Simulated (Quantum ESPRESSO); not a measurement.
# Carriers in NaMgBr3 (invented, perovskite type), part 2 of 6

How do electrons and holes move in NaMgBr3 (invented, perovskite type)? Find the band edges, their curvature and the transport coefficients against doping.

Quantum ESPRESSO 7.5; DFT PBE, scalar-relativistic, plane waves, GBRV ultrasoft pseudopotentials.

So far, gap on the ground-state mesh (eV): step 2 (a first look on a coarse mesh) 2.64.

**3. Relaxing the structure**

Gaps and masses hang on the geometry, which is therefore relaxed at this level first.

The input, relax.in:

```
&control
   calculation = 'vc-relax'
   prefix = 'x'
   outdir = './tmp'
   pseudo_dir = './pseudo'
   tprnfor = .true.
   tstress = .true.
   forc_conv_thr = 2.0d-05
   etot_conv_thr = 1.0d-07
   nstep = 40
/
&system
   ibrav = 0
   nat = 5
   ntyp = 3
   ecutwfc = 45.0
   ecutrho = 270.0
   occupations = 'fixed'
   nbnd = 22
/
&electrons
   conv_thr = 1.0d-11
   mixing_beta = 0.7
   electron_maxstep = 100
/
&ions
/
&cell
   press_conv_thr = 0.1
/
ATOMIC_SPECIES
 Na     22.9898  Na.upf
 Mg     24.3050  Mg.upf
 Br     79.9040  Br.upf
CELL_PARAMETERS angstrom
     5.360000000    0.000000000    0.000000000
     0.000000000    5.360000000    0.000000000
     0.000000000    0.000000000    5.360000000
ATOMIC_POSITIONS crystal
 Na     0.000000000   0.000000000   0.000000000
 Mg     0.500000000   0.500000000   0.500000000
 Br     0.500000000   0.500000000   0.000000000
 Br     0.500000000   0.000000000   0.500000000
 Br     0.000000000   0.500000000   0.500000000
K_POINTS automatic
 4 4 4 0 0 0
```

The run is started by

```bash
OMP_NUM_THREADS=1 mpirun -n 4 pw.x -nk 4 -in relax.in > relax.out
```

The program printed:

```text
[banner, memory and clock lines left out]
Program PWSCF v.7.5

     Message from routine setup:
     using ibrav=0 with symmetry is DISCOURAGED, use correct ibrav instead

     G-vector sticks info

     bravais-lattice index     =            0
     lattice parameter (alat)  =      10.1289  a.u.
     unit-cell volume          =    1039.1805 (a.u.)^3
     number of atoms/cell      =            5
     number of atomic types    =            3
     number of electrons       =        40.00
     number of Kohn-Sham states=           22
     kinetic-energy cutoff     =      45.0000  Ry
     charge density cutoff     =     270.0000  Ry
     scf convergence threshold =      1.0E-11
     mixing beta               =       0.7000
     number of iterations used =            8  plain     mixing
     energy convergence thresh.=      1.0E-07
     force convergence thresh. =      2.0E-05
     press convergence thresh. =      1.0E-01
     Exchange-correlation=  SLA  PW   PBX  PBC
                           (   1   4   3   4   0   0   0)
     nstep                     =           40

     celldm(1)=  10.128932  celldm(2)=   0.000000  celldm(3)=   0.000000
     celldm(4)=   0.000000  celldm(5)=   0.000000  celldm(6)=   0.000000

     crystal axes: (cart. coord. in units of alat)
               a(1) = (   1.000000   0.000000   0.000000 )
               a(2) = (   0.000000   1.000000   0.000000 )
               a(3) = (   0.000000   0.000000   1.000000 )

     reciprocal axes: (cart. coord. in units 2 pi/alat)
               b(1) = (  1.000000  0.000000  0.000000 )
               b(2) = (  0.000000  1.000000  0.000000 )
               b(3) = (  0.000000  0.000000  1.000000 )

     PseudoPot. # 1 for Na read from file:
     ./pseudo/Na.upf
     Pseudo is Ultrasoft, Zval =  9.0
     Using radial grid of  819 points,  5 beta functions with:
                l(1) =   0
                l(2) =   0
                l(3) =   1
                l(4) =   1
                l(5) =   2
     Q(r) pseudized with  8 coefficients,  rinner =    1.250   1.250   1.250
                                                       1.250   1.250

     PseudoPot. # 2 for Mg read from file:
     ./pseudo/Mg.upf
     Pseudo is Ultrasoft, Zval = 10.0
     Using radial grid of  821 points,  7 beta functions with:
                l(1) =   0
                l(2) =   0
                l(3) =   0
                l(4) =   1
                l(5) =   1
                l(6) =   2
                l(7) =   2
     Q(r) pseudized with  8 coefficients,  rinner =    1.200   1.200   1.200
                                                       1.200   1.200

     PseudoPot. # 3 for Br read from file:
     ./pseudo/Br.upf
     Pseudo is Ultrasoft + core correction, Zval =  7.0
     Using radial grid of  879 points,  6 beta functions with:
                l(1) =   0
                l(2) =   0
                l(3) =   1
                l(4) =   1
[...]
Q(r) pseudized with  8 coefficients,  rinner =    1.100   1.100   1.100
                                                       1.100   1.100

     atomic species   valence    mass     pseudopotential
     Na                9.00    22.98980     Na( 1.00)
     Mg               10.00    24.30500     Mg( 1.00)
     Br                7.00    79.90400     Br( 1.00)

     48 Sym. Ops., with inversion, found

   Cartesian axes

     site n.     atom                  positions (alat units)
         1        Na     tau(   1) = (   0.0000000   0.0000000   0.0000000  )
         2        Mg     tau(   2) = (   0.5000000   0.5000000   0.5000000  )
         3        Br     tau(   3) = (   0.5000000   0.5000000   0.0000000  )
         4        Br     tau(   4) = (   0.5000000   0.0000000   0.5000000  )
         5        Br     tau(   5) = (   0.0000000   0.5000000   0.5000000  )

     number of k points=    10
                       cart. coord. in units 2pi/alat
        k(    1) = (   0.0000000   0.0000000   0.0000000), wk =   0.0312500
        k(    2) = (   0.0000000   0.0000000   0.2500000), wk =   0.1875000
        k(    3) = (   0.0000000   0.0000000  -0.5000000), wk =   0.0937500
        k(    4) = (   0.0000000   0.2500000   0.2500000), wk =   0.3750000
        k(    5) = (   0.0000000   0.2500000  -0.5000000), wk =   0.3750000
        k(    6) = (   0.0000000  -0.5000000  -0.5000000), wk =   0.0937500
        k(    7) = (   0.2500000   0.2500000   0.2500000), wk =   0.2500000
        k(    8) = (   0.2500000   0.2500000  -0.5000000), wk =   0.3750000
        k(    9) = (   0.2500000  -0.5000000  -0.5000000), wk =   0.1875000
        k(   10) = (  -0.5000000  -0.5000000  -0.5000000), wk =   0.0312500

     Dense  grid:    78013 G-vectors     FFT dimensions: (  54,  54,  54)

     Smooth grid:    42379 G-vectors     FFT dimensions: (  45,  45,  45)

     Initial potential from superposition of free atoms

     starting charge      39.6934, renormalised to      40.0000
     Starting wfcs are   22 randomized atomic wfcs

     per-process dynamical memory:    68.5 Mb

     Self-consistent Calculation

     iteration #  1     ecut=    45.00 Ry     beta= 0.70
     Davidson diagonalization with overlap
     ethr =  1.00E-02,  avg # of iterations =  2.5

     Threshold (ethr) on eigenvalues was too large:
     Diagonalizing with lowered threshold

     Davidson diagonalization with overlap
     ethr =  4.51E-04,  avg # of iterations =  1.8

     total energy              =    -361.67035063 Ry
     estimated scf accuracy    <       0.16408332 Ry

     iteration #  2     ecut=    45.00 Ry     beta= 0.70
     Davidson diagonalization with overlap
     ethr =  4.10E-04,  avg # of iterations =  2.4

     total energy              =    -361.71083564 Ry
     estimated scf accuracy    <       0.02233363 Ry

     iteration #  3     ecut=    45.00 Ry     beta= 0.70
     Davidson diagonalization with overlap
     ethr =  5.58E-05,  avg # of iterations =  2.2

     total energy              =    -361.71417504 Ry
     estimated scf accuracy    <       0.00069508 Ry

     iteration #  4     ecut=    45.00 Ry     beta= 0.70
     Davidson diagonalization with overlap
     ethr =  1.74E-06,  avg # of iterations =  4.4

     total energy              =    -361.71426118 Ry
     estimated scf accuracy    <       0.00005738 Ry

     iteration #  5     ecut=    45.00 Ry     beta= 0.70
     Davidson diagonalization with overlap
     ethr =  1.43E-07,  avg # of iterations =  2.0

     total energy              =    -361.71426765 Ry
     estimated scf accuracy    <       0.00000462 Ry

     iteration #  6     ecut=    45.00 Ry     beta= 0.70
     Davidson diagonalization with overlap
[...]
PseudoPot. # 2 for Mg read from file:
     ./pseudo/Mg.upf
     Pseudo is Ultrasoft, Zval = 10.0
     Using radial grid of  821 points,  7 beta functions with:
[...]
l(6) =   2
                l(7) =   2
     Q(r) pseudized with  8 coefficients,  rinner =    1.200   1.200   1.200
                                                       1.200   1.200

     PseudoPot. # 3 for Br read from file:
     ./pseudo/Br.upf
     Pseudo is Ultrasoft + core correction, Zval =  7.0
     Using radial grid of  879 points,  6 beta functions with:
                l(1) =   0
                l(2) =   0
                l(3) =   1
                l(4) =   1
                l(5) =   2
                l(6) =   2
     Q(r) pseudized with  8 coefficients,  rinner =    1.100   1.100   1.100
                                                       1.100   1.100

     atomic species   valence    mass     pseudopotential
     Na                9.00    22.98980     Na( 1.00)
     Mg               10.00    24.30500     Mg( 1.00)
     Br                7.00    79.90400     Br( 1.00)

     48 Sym. Ops., with inversion, found

   Cartesian axes

     site n.     atom                  positions (alat units)
         1        Na     tau(   1) = (   0.0000000   0.0000000   0.0000000  )
         2        Mg     tau(   2) = (   0.4954413   0.4954413   0.4954413  )
         3        Br     tau(   3) = (   0.4954413   0.4954413   0.0000000  )
         4        Br     tau(   4) = (   0.4954413   0.0000000   0.4954413  )
         5        Br     tau(   5) = (   0.0000000   0.4954413   0.4954413  )

     number of k points=    10
                       cart. coord. in units 2pi/alat
        k(    1) = (   0.0000000   0.0000000   0.0000000), wk =   0.0312500
        k(    2) = (   0.0000000   0.0000000   0.2523003), wk =   0.1875000
        k(    3) = (   0.0000000   0.0000000  -0.5046006), wk =   0.0937500
        k(    4) = (   0.0000000   0.2523003   0.2523003), wk =   0.3750000
        k(    5) = (   0.0000000   0.2523003  -0.5046006), wk =   0.3750000
        k(    6) = (   0.0000000  -0.5046006  -0.5046006), wk =   0.0937500
        k(    7) = (   0.2523003   0.2523003   0.2523003), wk =   0.2500000
        k(    8) = (   0.2523003   0.2523003  -0.5046006), wk =   0.3750000
        k(    9) = (   0.2523003  -0.5046006  -0.5046006), wk =   0.1875000
        k(   10) = (  -0.5046006  -0.5046006  -0.5046006), wk =   0.0312500

     Dense  grid:    75445 G-vectors     FFT dimensions: (  54,  54,  54)

     Smooth grid:    41347 G-vectors     FFT dimensions: (  45,  45,  45)

     Initial potential from superposition of free atoms

     starting charge      39.6934, renormalised to      40.0000
     Starting wfcs are   22 randomized atomic wfcs

     per-process dynamical memory:    89.1 Mb

     Self-consistent Calculation

[...]
total energy              =    -361.71480090 Ry
[...]
iteration #  4     ecut=    45.00 Ry     beta= 0.70
     Davidson diagonalization with overlap
     ethr =  1.52E-06,  avg # of iterations =  5.0

     total energy              =    -361.71485790 Ry
     estimated scf accuracy    <       0.00002579 Ry

     iteration #  5     ecut=    45.00 Ry     beta= 0.70
     Davidson diagonalization with overlap
     ethr =  6.45E-08,  avg # of iterations =  2.0

     total energy              =    -361.71486381 Ry
     estimated scf accuracy    <       0.00000196 Ry

     iteration #  6     ecut=    45.00 Ry     beta= 0.70
     Davidson diagonalization with overlap
     ethr =  4.89E-09,  avg # of iterations =  2.5

     total energy              =    -361.71486469 Ry
     estimated scf accuracy    <       0.00000017 Ry

     iteration #  7     ecut=    45.00 Ry     beta= 0.70
     Davidson diagonalization with overlap
     ethr =  4.30E-10,  avg # of iterations =  3.1

     total energy              =    -361.71486476 Ry
     estimated scf accuracy    <       0.00000001 Ry

     iteration #  8     ecut=    45.00 Ry     beta= 0.70
     Davidson diagonalization with overlap
     ethr =  3.20E-11,  avg # of iterations =  2.9

     total energy              =    -361.71486477 Ry
     estimated scf accuracy    <          1.4E-10 Ry

     iteration #  9     ecut=    45.00 Ry     beta= 0.70
     Davidson diagonalization with overlap
     ethr =  3.57E-13,  avg # of iterations =  6.8

     total energy              =    -361.71486477 Ry
     estimated scf accuracy    <          4.1E-11 Ry

     iteration # 10     ecut=    45.00 Ry     beta= 0.70
     Davidson diagonalization with overlap
     ethr =  1.02E-13,  avg # of iterations =  2.0

     total energy              =    -361.71486477 Ry
     estimated scf accuracy    <          7.6E-13 Ry

     iteration # 11     ecut=    45.00 Ry     beta= 0.70
     Davidson diagonalization with overlap
     ethr =  1.00E-13,  avg # of iterations =  1.0

     End of self-consistent calculation

          k = 0.0000 0.0000 0.0000 (  5137 PWs)   bands (ev):

[...]
k = 0.0000 0.0000 0.2523 (  5161 PWs)   bands (ev):

[...]
k = 0.0000 0.0000-0.5046 (  5110 PWs)   bands (ev):

[...]
k = 0.0000 0.2523 0.2523 (  5169 PWs)   bands (ev):

[...]
k = 0.0000 0.2523-0.5046 (  5166 PWs)   bands (ev):

[...]
k = 0.0000-0.5046-0.5046 (  5216 PWs)   bands (ev):

[...]
0.6443   0.6443   0.7468   1.8593   7.1259   8.6589

          k = 0.2523 0.2523 0.2523 (  5166 PWs)   bands (ev):

   -73.1657 -49.7445 -39.9292 -39.9292 -39.9292 -21.6439 -21.6439 -21.6439
   -11.6849 -11.2974 -11.2974  -2.0096  -0.3940  -0.3940  -0.0660   0.3082
     0.3082   1.4440   1.4451   1.4451   6.4595   6.6057

          k = 0.2523 0.2523-0.5046 (  5128 PWs)   bands (ev):

   -73.1657 -49.7445 -39.9292 -39.9292 -39.9291 -21.6440 -21.6439 -21.6439
   -11.5582 -11.4161 -11.2936  -2.2458  -0.3656  -0.1566  -0.1362  -0.0868
     0.5635   1.3386   1.4535   1.5761   6.6262   7.4732

          k = 0.2523-0.5046-0.5046 (  5140 PWs)   bands (ev):

   -73.1657 -49.7445 -39.9292 -39.9292 -39.9291 -21.6440 -21.6440 -21.6438
   -11.4258 -11.4112 -11.4112  -2.5600  -0.5647  -0.2170  -0.2170   0.1661
     0.7538   1.4551   1.4551   1.8656   6.2667   8.1495

          k =-0.5046-0.5046-0.5046 (  5232 PWs)   bands (ev):

   -73.1657 -49.7445 -39.9292 -39.9292 -39.9292 -21.6440 -21.6440 -21.6440
   -11.4066 -11.4066 -11.4066  -2.9126  -0.5158  -0.5158  -0.5158   0.7609
     0.7609   1.8720   1.8720   1.8720   5.7578   7.7250

     highest occupied, lowest unoccupied level (ev):     1.8720    4.6162

!    total energy              =    -361.71486477 Ry
     estimated scf accuracy    <          5.8E-14 Ry

     The total energy is the sum of the following terms:
     one-electron contribution =    -217.70909914 Ry
     hartree contribution      =     115.93443404 Ry
     xc contribution           =    -109.81658552 Ry
     ewald contribution        =    -150.12361415 Ry

     convergence has been achieved in  11 iterations

     Forces acting on atoms (cartesian axes, Ry/au):

     atom    1 type  1   force =     0.00000000    0.00000000    0.00000000
     atom    2 type  2   force =     0.00000000    0.00000000    0.00000000
     atom    3 type  3   force =     0.00000000    0.00000000    0.00000000
     atom    4 type  3   force =     0.00000000    0.00000000    0.00000000
     atom    5 type  3   force =     0.00000000    0.00000000    0.00000000

     Total force =     0.000000     Total SCF correction =     0.000000

     Computing stress (Cartesian axis) and pressure

          total   stress  (Ry/bohr**3)                   (kbar)     P=        0.01
   0.00000007   0.00000000   0.00000000            0.01        0.00        0.00
   0.00000000   0.00000007   0.00000000            0.00        0.01        0.00
   0.00000000   0.00000000   0.00000007            0.00        0.00        0.01

     XML data file, charge density, pseudopotentials, collected wavefunctions
```

Run time: 59 s. Hardware: 4 MPI ranks of Intel Xeon Platinum 8488C (Sapphire Rapids), shared host; peak memory 0.2 GiB; 3.9 min of CPU time.

The steps of the relaxation:

```csv
step,energy less that of the first step (eV),largest force (eV/Å),volume (Å³)
1,0.0000,0.0000,153.99
2,-0.0021,0.0000,153.47
3,-0.0046,0.0000,152.68
4,-0.0074,0.0000,151.51
5,-0.0089,0.0000,149.77
6,-0.0089,0.0000,149.82
7,-0.0081,0.0000,149.82
```

```
conventional cell, symmetrised  before  after  change
                         a (Å)   5.360  5.311  -0.9 %
                         b (Å)   5.360  5.311  -0.9 %
                         c (Å)   5.360  5.311  -0.9 %
              volume (Å³/atom)   30.80  29.96  -2.7 %
```

Final coordinates:

```xyz
5
Lattice="5.3111 0.0000 0.0000 0.0000 5.3111 0.0000 0.0000 0.0000 5.3111" Properties=species:S:1:pos:R:3 pbc="T T T"
Na    0.0000    0.0000    0.0000
Mg    2.6556    2.6556    2.6556
Br    2.6556    2.6556    0.0000
Br    2.6556    0.0000    2.6556
Br    0.0000    2.6556    2.6556
```

This step gave:

```yaml
free_energy: -4921.3814 eV
energy_per_atom: -984.2763 eV
volume_per_atom: 29.96 Å³
pressure: 0.001 GPa
gap_on_the_ground_state_mesh: 2.744 eV
```

The cell shrank by 2.7 % in volume.

(Part 2 of 6 ends here.)

[Launcher and loader lines and one remark on files are left out of these logs.]

[Logs are printed without paths, hosts, clocks, repeated set-up lines and the standing remarks that a program may print on its own settings, such as how far it seeks lower states.]

[Hosts, paths, dates, database ids (printed as entryN), source tags and the programs' standing remarks are cut or masked in the printed files.]
